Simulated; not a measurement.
# Tl2S (model cell, started as antifluorite): a soft mode frozen in, part 2 of 3

Wanted: the energy along a soft mode of Tl2S (model cell, started as antifluorite) and the structure at the end.

DFT LDA, scalar-relativistic, plane waves, PAW.

So far, highest frequency on the path or at a solved wavevector (cm⁻¹): step 2 (response at finite wavevector) 167. Also lowest frequency on the path (cm⁻¹): step 2 -63.8.

The structure was built from a prototype and need not be the compound's stable phase.

### 3. The mode frozen in, largest atomic shift 0 Å

The mode followed lies at q = (0, -0.5, -0.5) with frequency 63.8i cm⁻¹ and is 2-fold degenerate, the softest among the wavevectors solved. At small amplitude the distorted cell has space group no. 11 by a symmetry search on the positions. The undistorted cell that holds it gives the zero of energy on the same k mesh.

System of this step: Tl2S (model cell, started as antifluorite). It takes space group Fm-3m (No. 225, cubic). Conventional cell: a = 7.029 Å, b = 7.029 Å, c = 7.029 Å, α = 90.00°, β = 90.00°, γ = 90.00°. Nearest to S lie 8 Tl at 3.04 Å. Tl has 4 S at 3.04 Å nearest. Farther neighbours and most contacts between anions are not listed.

input.yaml

```yaml
crystal:
  lattice:
    - [0.0, -3.5145152509, -3.5145152509]
    - [0.0, 3.5145152509, -3.5145152509]
    - [7.0290305018, 0.0, 0.0]
  atoms:
    - { symbol: S, position: [0.5, 0.5, 0.5] }
    - { symbol: S, position: [0.0, 1.0, 0.0] }
    - { symbol: Tl, position: [0.0, 0.5, 0.75] }
    - { symbol: Tl, position: [0.5, 0.0, 0.25] }
    - { symbol: Tl, position: [0.0, 0.5, 0.25] }
    - { symbol: Tl, position: [0.5, 0.0, 0.75] }
kpoints:
  mp_grid: { grid: [6, 6, 6] }
hamiltonian:
  xc: lda
scf:
  occupations: { method: gaussian, width: 0.01 }
output:
  forces: true
  stress: true
  eigenvalues: true
```

Run with:

```sh
$ dft run input.yaml --threads 4 --pin off --max-ram 7168MiB --backend cpu --events-out ev --progress --plain --runs-dir out
```

Numbers of over 12 decimals in the logs are rounded to 6 here.

The log of the run:

```text
[...]
Crystal: 6 atoms, lattice volume = 173.643 Å³
Basis set: ecut = 420 eV, 3379 PW (Γ)
Bands: 39, of which v1, the nominal top of the filled ones, is band 32 counted from 1 (31 counted from 0)
Symmetry: 32 space group operations
[...]
k-points: 40 of 216
[...]
k-point 0: bands = [... 28 lower, 5.3410, 5.3454, 5.3454, 6.7997, 7.9164, 8.4464, 8.4464, 8.4503, ... 2 higher]
  k-point 1: bands = [... 28 lower, 5.2151, 5.2151, 5.4457, 6.7212, 8.0842, 8.5975, 8.5975, 8.9570, ... 2 higher]
  k-point 2: bands = [... 28 lower, 4.8991, 4.8991, 5.7257, 6.4684, 8.6282, 8.9937, 8.9937, 10.1661, ... 2 higher]
  k-point 39: bands = [... 28 lower, 6.5363, 6.5363, 6.5363, 6.5363, 8.2652, 8.2652, 8.9823, 8.9823, ... 2 higher]
[key lines of the parts left out:]
SCF converged after 7 iterations
Free energy (F): -46326.294122 eV
Fermi energy:    7.559020 eV
P = ⅓ Tr σ = 0.1162 GPa (1.162 kbar)
```

It took 6.1 s on 4 threads of AMD EPYC 7R43, shared host; peak memory 0.56 GiB; 19 s of CPU time.

Numbers from this step:

```
pressure                         : 0.1162 GPa
gap on the k-mesh                : 0.1450 eV
energy from the undistorted cell : 0 meV/atom
```

The run ends at a pressure of 0.12 GPa.

### 4. The mode frozen in, largest atomic shift 0.45 Å

The atoms are moved along the unstable eigenvector, the largest shift by 0.45 Å, with the cell fixed.

input.yaml, the sections that differ from step 3:

```yaml
crystal:
  lattice:
    - [0.0, -3.5145152509, -3.5145152509]
    - [0.0, 3.5145152509, -3.5145152509]
    - [7.0290305018, 0.0, 0.0]
  atoms:
    - { symbol: S, position: [0.575327447, 0.4497710245, 0.5] }
    - { symbol: S, position: [-0.075327447, 1.0502289755, 0.0] }
    - { symbol: Tl, position: [0.0157618576, 0.5105101392, 0.75] }
    - { symbol: Tl, position: [0.4842381424, -0.0105101392, 0.25] }
    - { symbol: Tl, position: [0.0157618576, 0.5105101392, 0.25] }
    - { symbol: Tl, position: [0.4842381424, -0.0105101392, 0.75] }
# kpoints, hamiltonian, scf, output: as in step 3
```

The log of the run:

```text
[...]
Crystal: 6 atoms, lattice volume = 173.643 Å³
Basis set: ecut = 420 eV, 3379 PW (Γ)
Bands: 39, of which v1, the nominal top of the filled ones, is band 32 counted from 1 (31 counted from 0)
Symmetry: 4 space group operations
[...]
k-points: 80 of 216
[...]
k-point 0: bands = [... 28 lower, 5.3899, 5.4073, 5.8497, 6.7862, 6.8655, 8.1376, 8.4997, 9.9358, ... 2 higher]
  k-point 1: bands = [... 28 lower, 5.2856, 5.4839, 5.7198, 6.3012, 7.5962, 8.5655, 8.6451, 9.8933, ... 2 higher]
  k-point 2: bands = [... 28 lower, 4.9426, 5.3898, 5.7035, 6.0792, 8.5268, 9.0098, 9.4069, 9.8643, ... 2 higher]
  k-point 79: bands = [... 28 lower, 6.0469, 6.0469, 6.5299, 6.5299, 8.2049, 8.2049, 9.5918, 9.5918, ... 2 higher]
[key lines of the parts left out:]
SCF converged after 7 iterations
Free energy (F): -46326.349796 eV
Fermi energy:    7.345396 eV
P = ⅓ Tr σ = 0.2726 GPa (2.726 kbar)
```

Wall time 13 s (4 threads); peak memory 0.68 GiB.

This step gave:

```yaml
pressure: 0.2726 GPa
gap_on_the_k_mesh: 0 eV
energy_from_the_undistorted_cell: -9.275 meV/atom
```

The energy, extrapolated to zero smearing, is -9.28 meV/atom against the undistorted cell.

The run ends at a pressure of 0.27 GPa, with forces up to 0.22 eV/Å.

### 5. Energy along the mode, all amplitudes (two of the runs are shown above)

An imaginary frequency means negative curvature, so the energy should fall and then rise again as anharmonic terms take over.

This step gave:

- depth at the lowest point sampled: 9.275 meV/atom
- largest atomic shift at that point: 0.45 Å

The energy from the parent by largest atomic shift:

```tsv
largest atomic shift (Å)	energy from the parent (meV/atom)
0.000	0
0.040	-0.18
0.080	-0.685
0.140	-1.87
0.220	-3.87
0.320	-6.93
0.450	-9.28
0.600	-5.79
```

Displacement at unit largest shift by atom:

```tsv
atom	x (Å)	y (Å)	z (Å)	size
S1	0.00	-0.98	-0.20	1.00
S2	0.00	0.98	0.20	1.00
Tl3	0.00	-0.04	-0.20	0.21
Tl4	0.00	0.04	0.20	0.21
Tl5	0.00	-0.04	-0.20	0.21
Tl6	0.00	0.04	0.20	0.21
```

The lowest of the steps tried is at 0.45 Å, 9.28 meV/atom below the parent; the bottom of the well need not coincide with a step.

### 6. Relaxing from the distorted cell

Starting from the lowest point found, all atoms and the cell are let go, so that strain and other modes of the same symmetry can join in.

input.yaml, as its differences from that of step 4:

```diff
@@ -22 +22,6 @@
   eigenvalues: true
+relax:
+  adjacent_minimum: "off"
+  f_tol: 0.002
+  max_steps: 120
+  cell: { stress_tol: 0.03 }
```

The log of the run:

```text
[...]
Crystal: 6 atoms, lattice volume = 173.643 Å³
Basis set: ecut = 420 eV, 3379 PW (Γ)
Bands: 39, of which v1, the nominal top of the filled ones, is band 32 counted from 1 (31 counted from 0)
Symmetry: 4 space group operations
[...]
k-points: 80 of 216
[...]
SCF iter   1: F=—  HF=-46326.380253 eV  |F-HF|=—  |Δ(HF+E_count)|=         —  Δρ=6.41e-3  dr2=1.12e-1  ethr=1.77e-3  ⟨swp⟩=6.3  Hψ=12116  notcnv=0
[...]
SCF iter   7: F=-46326.349796 eV  HF=-46326.349796 eV  |F-HF|=1.22e-8  |Δ(HF+E_count)|=   1.56e-8  Δρ=2.43e-6  dr2=1.78e-8  ethr=1.56e-10  ⟨swp⟩=8.6  Hψ=13602  notcnv=0
SCF 1 converged in 7 iterations: F = -46326.349796 eV  dr2 = 1.78e-8
[...]
relax step   1: F+E_penalty+E_count = -46326.34979572 eV  Δ(F+E_penalty+E_count) = +0.000e0 eV  max|allowed force component| = 1.784e-1 eV/Å  Δτ_max = 0.0000 Å  P = +0.273 GPa  Ω = 173.643 Å³  (7 SCF iters, dr2 threshold 1.00e-7 eV, accepted)
Crystal: 6 atoms, lattice volume = 173.996 Å³
Basis set: ecut = 420 eV, 3403 PW (Γ)
[...]
SCF iter   6: F=-46326.380489 eV  HF=-46326.380489 eV  |F-HF|=6.79e-8  |Δ(HF+E_count)|=   1.28e-7  Δρ=6.53e-6  dr2=1.01e-7  ethr=9.37e-10  ⟨swp⟩=5.3  Hψ=13331  notcnv=0
SCF 2 converged in 6 iterations: F = -46326.380489 eV  dr2 = 1.01e-7
relax step   2: F+E_penalty+E_count = -46326.38048926 eV  Δ(F+E_penalty+E_count) = -3.069e-2 eV  max|allowed force component| = 1.517e-1 eV/Å  Δτ_max = 0.0756 Å  P = -0.264 GPa  Ω = 173.996 Å³  energy of the carried Pulay correction = -5.818e-5 eV  (6 SCF iters, dr2 threshold 6.00e-7 eV, accepted)
Crystal: 6 atoms, lattice volume = 173.539 Å³
Basis set: ecut = 420 eV, 3399 PW (Γ)
[...]
SCF iter   6: F=-46326.401109 eV  HF=-46326.401109 eV  |F-HF|=2.76e-8  |Δ(HF+E_count)|=   1.79e-7  Δρ=4.65e-6  dr2=4.61e-8  ethr=9.37e-10  ⟨swp⟩=4.0  Hψ=10786  notcnv=0
the search or the solves at the SCF's close seem to have found levels that the self-consistency loop had missed (the run counts 1). By its estimate they hold under 1e-12 electrons; where the run keeps them, the occupations were computed again with them
SCF 3 converged in 6 iterations: F = -46326.401109 eV  dr2 = 4.61e-8
[...]
relax step   3: F+E_penalty+E_count = -46326.40110935 eV  Δ(F+E_penalty+E_count) = -2.062e-2 eV  max|allowed force component| = 2.515e-1 eV/Å  Δτ_max = 0.0530 Å  P = -0.256 GPa  Ω = 173.539 Å³  energy of the carried Pulay correction = +1.712e-5 eV  (6 SCF iters, dr2 threshold 6.00e-7 eV, accepted)
[... from here on, the SCF cycles and remarks between the steps are left out ...]
relax step   4: F+E_penalty+E_count = -46326.47991579 eV  Δ(F+E_penalty+E_count) = -7.881e-2 eV  max|allowed force component| = 2.073e-1 eV/Å  Δτ_max = 0.2000 Å  P = -0.371 GPa  Ω = 172.018 Å³  energy of the carried Pulay correction = +2.689e-4 eV  (7 SCF iters, dr2 threshold 6.00e-7 eV, accepted)
relax step   5: F+E_penalty+E_count = -46326.54576851 eV  Δ(F+E_penalty+E_count) = -6.585e-2 eV  max|allowed force component| = 8.580e-2 eV/Å  Δτ_max = 0.1956 Å  P = +0.321 GPa  Ω = 169.774 Å³  energy of the carried Pulay correction = +6.446e-4 eV  (6 SCF iters, dr2 threshold 6.00e-7 eV, accepted)
relax step   6: F+E_penalty+E_count = -46326.58670526 eV  Δ(F+E_penalty+E_count) = -4.094e-2 eV  max|allowed force component| = 1.772e-1 eV/Å  Δτ_max = 0.0596 Å  P = +0.438 GPa  Ω = 171.626 Å³  energy of the carried Pulay correction = +3.342e-4 eV  (6 SCF iters, dr2 threshold 6.00e-7 eV, accepted)
relax step   7: F+E_penalty+E_count = -46326.65304546 eV  Δ(F+E_penalty+E_count) = -6.634e-2 eV  max|allowed force component| = 1.311e-1 eV/Å  Δτ_max = 0.0734 Å  P = +0.125 GPa  Ω = 173.011 Å³  energy of the carried Pulay correction = +1.042e-4 eV  (6 SCF iters, dr2 threshold 6.00e-7 eV, accepted)
relax step   8: F+E_penalty+E_count = -46326.71019592 eV  Δ(F+E_penalty+E_count) = -5.715e-2 eV  max|allowed force component| = 6.186e-2 eV/Å  Δτ_max = 0.0454 Å  P = +0.132 GPa  Ω = 171.962 Å³  energy of the carried Pulay correction = +2.782e-4 eV  (6 SCF iters, dr2 threshold 6.00e-7 eV, accepted)
relax step   9: F+E_penalty+E_count = -46326.76509043 eV  Δ(F+E_penalty+E_count) = -5.489e-2 eV  max|allowed force component| = 9.901e-2 eV/Å  Δτ_max = 0.1234 Å  P = -0.279 GPa  Ω = 171.153 Å³  energy of the carried Pulay correction = +4.132e-4 eV  (6 SCF iters, dr2 threshold 6.00e-7 eV, accepted)
relax step  10: F+E_penalty+E_count = -46326.78346151 eV  Δ(F+E_penalty+E_count) = -1.837e-2 eV  max|allowed force component| = 7.934e-2 eV/Å  Δτ_max = 0.0788 Å  P = +0.131 GPa  Ω = 167.258 Å³  energy of the carried Pulay correction = +1.072e-3 eV  (6 SCF iters, dr2 threshold 6.00e-7 eV, accepted)
relax step  11: F+E_penalty+E_count = -46326.77703789 eV  Δ(F+E_penalty+E_count) = +6.424e-3 eV  max|allowed force component| = 1.096e-1 eV/Å  Δτ_max = 0.0667 Å  P = -0.284 GPa  Ω = 166.251 Å³  energy of the carried Pulay correction = +1.244e-3 eV  (6 SCF iters, dr2 threshold 3.93e-7 eV, rejected (line search))
relax step  12: F+E_penalty+E_count = -46326.79202201 eV  Δ(F+E_penalty+E_count) = -8.560e-3 eV  max|allowed force component| = 7.742e-3 eV/Å  Δτ_max = 0.0329 Å  P = -0.037 GPa  Ω = 166.967 Å³  energy of the carried Pulay correction = +1.122e-3 eV  (9 SCF iters, accepted)
relax step  13: F+E_penalty+E_count = -46326.79232153 eV  Δ(F+E_penalty+E_count) = -2.995e-4 eV  max|allowed force component| = 6.839e-3 eV/Å  Δτ_max = 0.0045 Å  P = -0.059 GPa  Ω = 166.704 Å³  energy of the carried Pulay correction = +1.167e-3 eV  (5 SCF iters, dr2 threshold 2.27e-8 eV, accepted)
relax step  14: F+E_penalty+E_count = -46326.79228556 eV  Δ(F+E_penalty+E_count) = +3.598e-5 eV  max|allowed force component| = 1.103e-2 eV/Å  Δτ_max = 0.0055 Å  P = +0.096 GPa  Ω = 166.317 Å³  energy of the carried Pulay correction = +1.233e-3 eV  (5 SCF iters, dr2 threshold 3.03e-8 eV, rejected (line search))
relax step  15: F+E_penalty+E_count = -46326.79242941 eV  Δ(F+E_penalty+E_count) = -1.079e-4 eV  max|allowed force component| = 1.137e-3 eV/Å  Δτ_max = 0.0010 Å  P = -0.010 GPa  Ω = 166.583 Å³  energy of the carried Pulay correction = +1.187e-3 eV  (8 SCF iters, accepted)
relax step  16: F+E_penalty+E_count = -46326.83255299 eV  Δ(F+E_penalty+E_count) = -4.012e-2 eV  max|allowed force component| = 8.633e-4 eV/Å  Δτ_max = 0.0000 Å  P = +0.404 GPa  Ω = 166.583 Å³  stress off target by 1.15e0 GPa  SCF on the basis re-selected at this cell (its energy is not comparable with the rows above)  (8 SCF iters)
relax step  17: F+E_penalty+E_count = -46326.84658373 eV  Δ(F+E_penalty+E_count) = -1.403e-2 eV  max|allowed force component| = 1.043e-2 eV/Å  Δτ_max = 0.0107 Å  P = +0.241 GPa  Ω = 167.276 Å³  energy of the carried Pulay correction = -1.294e-4 eV  (5 SCF iters, dr2 threshold 6.00e-7 eV, accepted)
relax step  18: F+E_penalty+E_count = -46326.85472625 eV  Δ(F+E_penalty+E_count) = -8.143e-3 eV  max|allowed force component| = 1.421e-2 eV/Å  Δτ_max = 0.0235 Å  P = -0.027 GPa  Ω = 169.709 Å³  energy of the carried Pulay correction = -5.765e-4 eV  (5 SCF iters, dr2 threshold 6.00e-7 eV, accepted)
relax step  19: F+E_penalty+E_count = -46326.85635618 eV  Δ(F+E_penalty+E_count) = -1.630e-3 eV  max|allowed force component| = 3.588e-3 eV/Å  Δτ_max = 0.0204 Å  P = +0.011 GPa  Ω = 169.432 Å³  energy of the carried Pulay correction = -5.280e-4 eV  (6 SCF iters, dr2 threshold 7.85e-8 eV, accepted)
relax step  20: F+E_penalty+E_count = -46326.85638694 eV  Δ(F+E_penalty+E_count) = -3.076e-5 eV  max|allowed force component| = 1.141e-3 eV/Å  Δτ_max = 0.0037 Å  P = +0.000 GPa  Ω = 169.545 Å³  energy of the carried Pulay correction = -5.483e-4 eV  (7 SCF iters, dr2 threshold 8.04e-10 eV, accepted)
[...]
SCF iter   6: F=-46326.856987 eV  HF=-46326.856987 eV  |F-HF|=1.46e-11  |Δ(HF+E_count)|=  2.91e-11  Δρ=2.06e-8  dr2=1.02e-12  ethr=1.00e-12  ⟨swp⟩=5.0  Hψ=13642  notcnv=0
SCF 21 converged in 6 iterations: F = -46326.856987 eV  dr2 = 1.02e-12
relax step  21: F+E_penalty+E_count = -46326.85698666 eV  Δ(F+E_penalty+E_count) = -5.997e-4 eV  max|allowed force component| = 1.122e-3 eV/Å  Δτ_max = 0.0000 Å  P = -0.002 GPa  Ω = 169.545 Å³  stress off target by 6.76e-3 GPa  SCF on the basis re-selected at this cell (its energy is not comparable with the rows above)  (6 SCF iters)
[...]
SCF converged after 6 iterations
Free energy (F): -46326.856987 eV
[...]
Internal energy: -46326.856898 eV  (E = F + TS)
E sigma→0 (E₀):  -46326.856943 eV
Entropy (-TS):   -0.000088 eV (-0.015 meV/atom)
Fermi energy:    7.755250 eV
[...]
--- Forces (eV/Å), atoms counted from 1 ---
  atom   1  S      0.00000000    -0.00048815    -0.00112248
  atom   2  S      0.00000000     0.00048815     0.00112248
  atom   3  Tl     0.00035974    -0.00032639     0.00030351
  atom   4  Tl     0.00035974     0.00032639    -0.00030351
  atom   5  Tl    -0.00035974    -0.00032639     0.00030351
  atom   6  Tl    -0.00035974     0.00032639    -0.00030351
  max |Σ_I F_I| component: 1.08e-19 eV/Å
--- Stress (GPa, compression-positive) ---
        0.002341       0.000000       0.000000
        0.000000      -0.005811      -0.002274
        0.000000      -0.002274      -0.001317
  P = ⅓ Tr σ = -0.0016 GPa (-0.016 kbar)
--- Band table (eV; the first three rows and the last of 80) ---
  k-point 0: bands = [... 28 lower, 5.6186, 6.3421, 6.5041, 6.6550, 8.1824, 8.7309, 11.2967, 11.8172, ... 3 higher]
  k-point 1: bands = [... 28 lower, 5.6676, 6.0731, 6.2952, 7.0903, 8.1815, 9.2516, 11.3146, 11.6742, ... 3 higher]
  k-point 2: bands = [... 28 lower, 5.7210, 5.8015, 6.1651, 7.2174, 8.7334, 10.1345, 11.3983, 11.4196, ... 3 higher]
  k-point 79: bands = [... 28 lower, 6.1332, 6.1332, 6.1568, 6.1568, 8.2860, 8.2860, 10.4628, 10.4628, ... 3 higher]
--- Relaxed structure (19 steps of the walk, 17 accepted, 2 SCFs on fresh bases) ---
  F+E_penalty+E_count = -46326.85698666 eV   max|allowed force component| = 1.122e-3 eV/Å   (the final SCF, on the basis selected at the relaxed cell)
  cell:  # Å, volume = 169.5446 Å³
    - [0.0, -4.465585, -4.465211]
    - [0.0, 2.738486, -2.738112]
    - [6.932867, 0.0, 0.0]
  atoms:
    - { symbol: S, position: [0.653805, 0.499903, 0.5] }
    - { symbol: S, position: [-0.153805, 1.000097, 0] }
    - { symbol: Tl, position: [0.024090, 0.500116, 0.743783] }
    - { symbol: Tl, position: [0.475910, -0.000115513, 0.243783] }
    - { symbol: Tl, position: [0.024090, 0.500116, 0.256217] }
    - { symbol: Tl, position: [0.475910, -0.000115513, 0.756217] }
```

Run time: 6.2 min. Hardware: 4 threads; peak memory 0.76 GiB.

The steps of the relaxation:

```tsv
step	energy less that of the first step (eV)	largest force component (eV/Å)	pressure (GPa)	volume (Å³)
1	0.0000	0.1784	0.27	173.64
2	-0.0307	0.1517	-0.26	174.00
3	-0.0513	0.2515	-0.26	173.54
4	-0.1301	0.2073	-0.37	172.02
5	-0.1960	0.0858	0.32	169.77
6	-0.2369	0.1772	0.44	171.63
7	-0.3032	0.1311	0.13	173.01
8	-0.3604	0.0619	0.13	171.96
9	-0.4153	0.0990	-0.28	171.15
10	-0.4337	0.0793	0.13	167.26
11	-0.4272	0.1096	-0.28	166.25
12	-0.4422	0.0077	-0.04	166.97
13	-0.4425	0.0068	-0.06	166.70
14	-0.4425	0.0110	0.10	166.32
15	-0.4426	0.0011	-0.01	166.58
16*	-0.4828	0.0009	0.40	166.58
17	-0.4968	0.0104	0.24	167.28
18	-0.5049	0.0142	-0.03	169.71
19	-0.5066	0.0036	0.01	169.43
20	-0.5066	0.0011	0.00	169.54
21*	-0.5072	0.0011	0.00	169.54
```

Relaxation steps marked * repeat the geometry before them on a plane-wave basis chosen anew for their cell, so energy and pressure can jump there. Relaxation steps 11, 14 were tried and not accepted.

Forces are held to the 4 operations that the run works with; a distortion that breaks them can't arise in this run.

```tsv
cell as run	before	after	change
a (Å)	4.970	6.315	+27.1 %
b (Å)	4.970	3.873	-22.1 %
c (Å)	7.029	6.933	-1.4 %
volume (Å³/atom)	28.94	28.26	-2.4 %
```

The atoms that moved most (Å, as changes of fractional coordinates times the final cell):

```tsv
atom	dx	dy	dz	length
S1	0.000	-0.213	-0.488	0.532
S2	0.000	0.213	0.488	0.532
Tl5	0.043	-0.066	-0.009	0.079
Tl4	-0.043	0.066	0.009	0.079
Tl3	-0.043	-0.066	-0.009	0.079
Tl6	0.043	0.066	0.009	0.079
```

Final coordinates:

```cif
data_structure
_symmetry_space_group_name_H-M 'P 1'
_symmetry_Int_Tables_number 1
_cell_length_a 6.3150
_cell_length_b 3.8725
_cell_length_c 6.9329
_cell_angle_alpha 90.000
_cell_angle_beta 90.000
_cell_angle_gamma 90.006
_cell_volume 169.54
loop_
_atom_site_label
_atom_site_type_symbol
_atom_site_fract_x
_atom_site_fract_y
_atom_site_fract_z
_atom_site_occupancy
S1 S 0.65381 0.49990 0.50000 1
S2 S 0.84619 0.00010 0.00000 1
Tl3 Tl 0.02409 0.50012 0.74378 1
Tl4 Tl 0.47591 0.99988 0.24378 1
Tl5 Tl 0.02409 0.50012 0.25622 1
Tl6 Tl 0.47591 0.99988 0.75622 1
```

This step gave:

| Quantity | Value |
| --- | --- |
| pressure | -0.001596 GPa |
| volume per atom | 28.26 Å³ |

The distorted start has space group P2_1/m; the relaxation ends in Pmmn.

(Part 2 of 3 ends here.)

[Logs are printed without paths, hosts, clocks, repeated set-up lines and the standing remarks that a program may print on its own settings, such as how far it seeks lower states.]

[Hosts, paths, dates, database ids (printed as entryN), source tags and the programs' standing remarks are cut or masked in the printed files.]
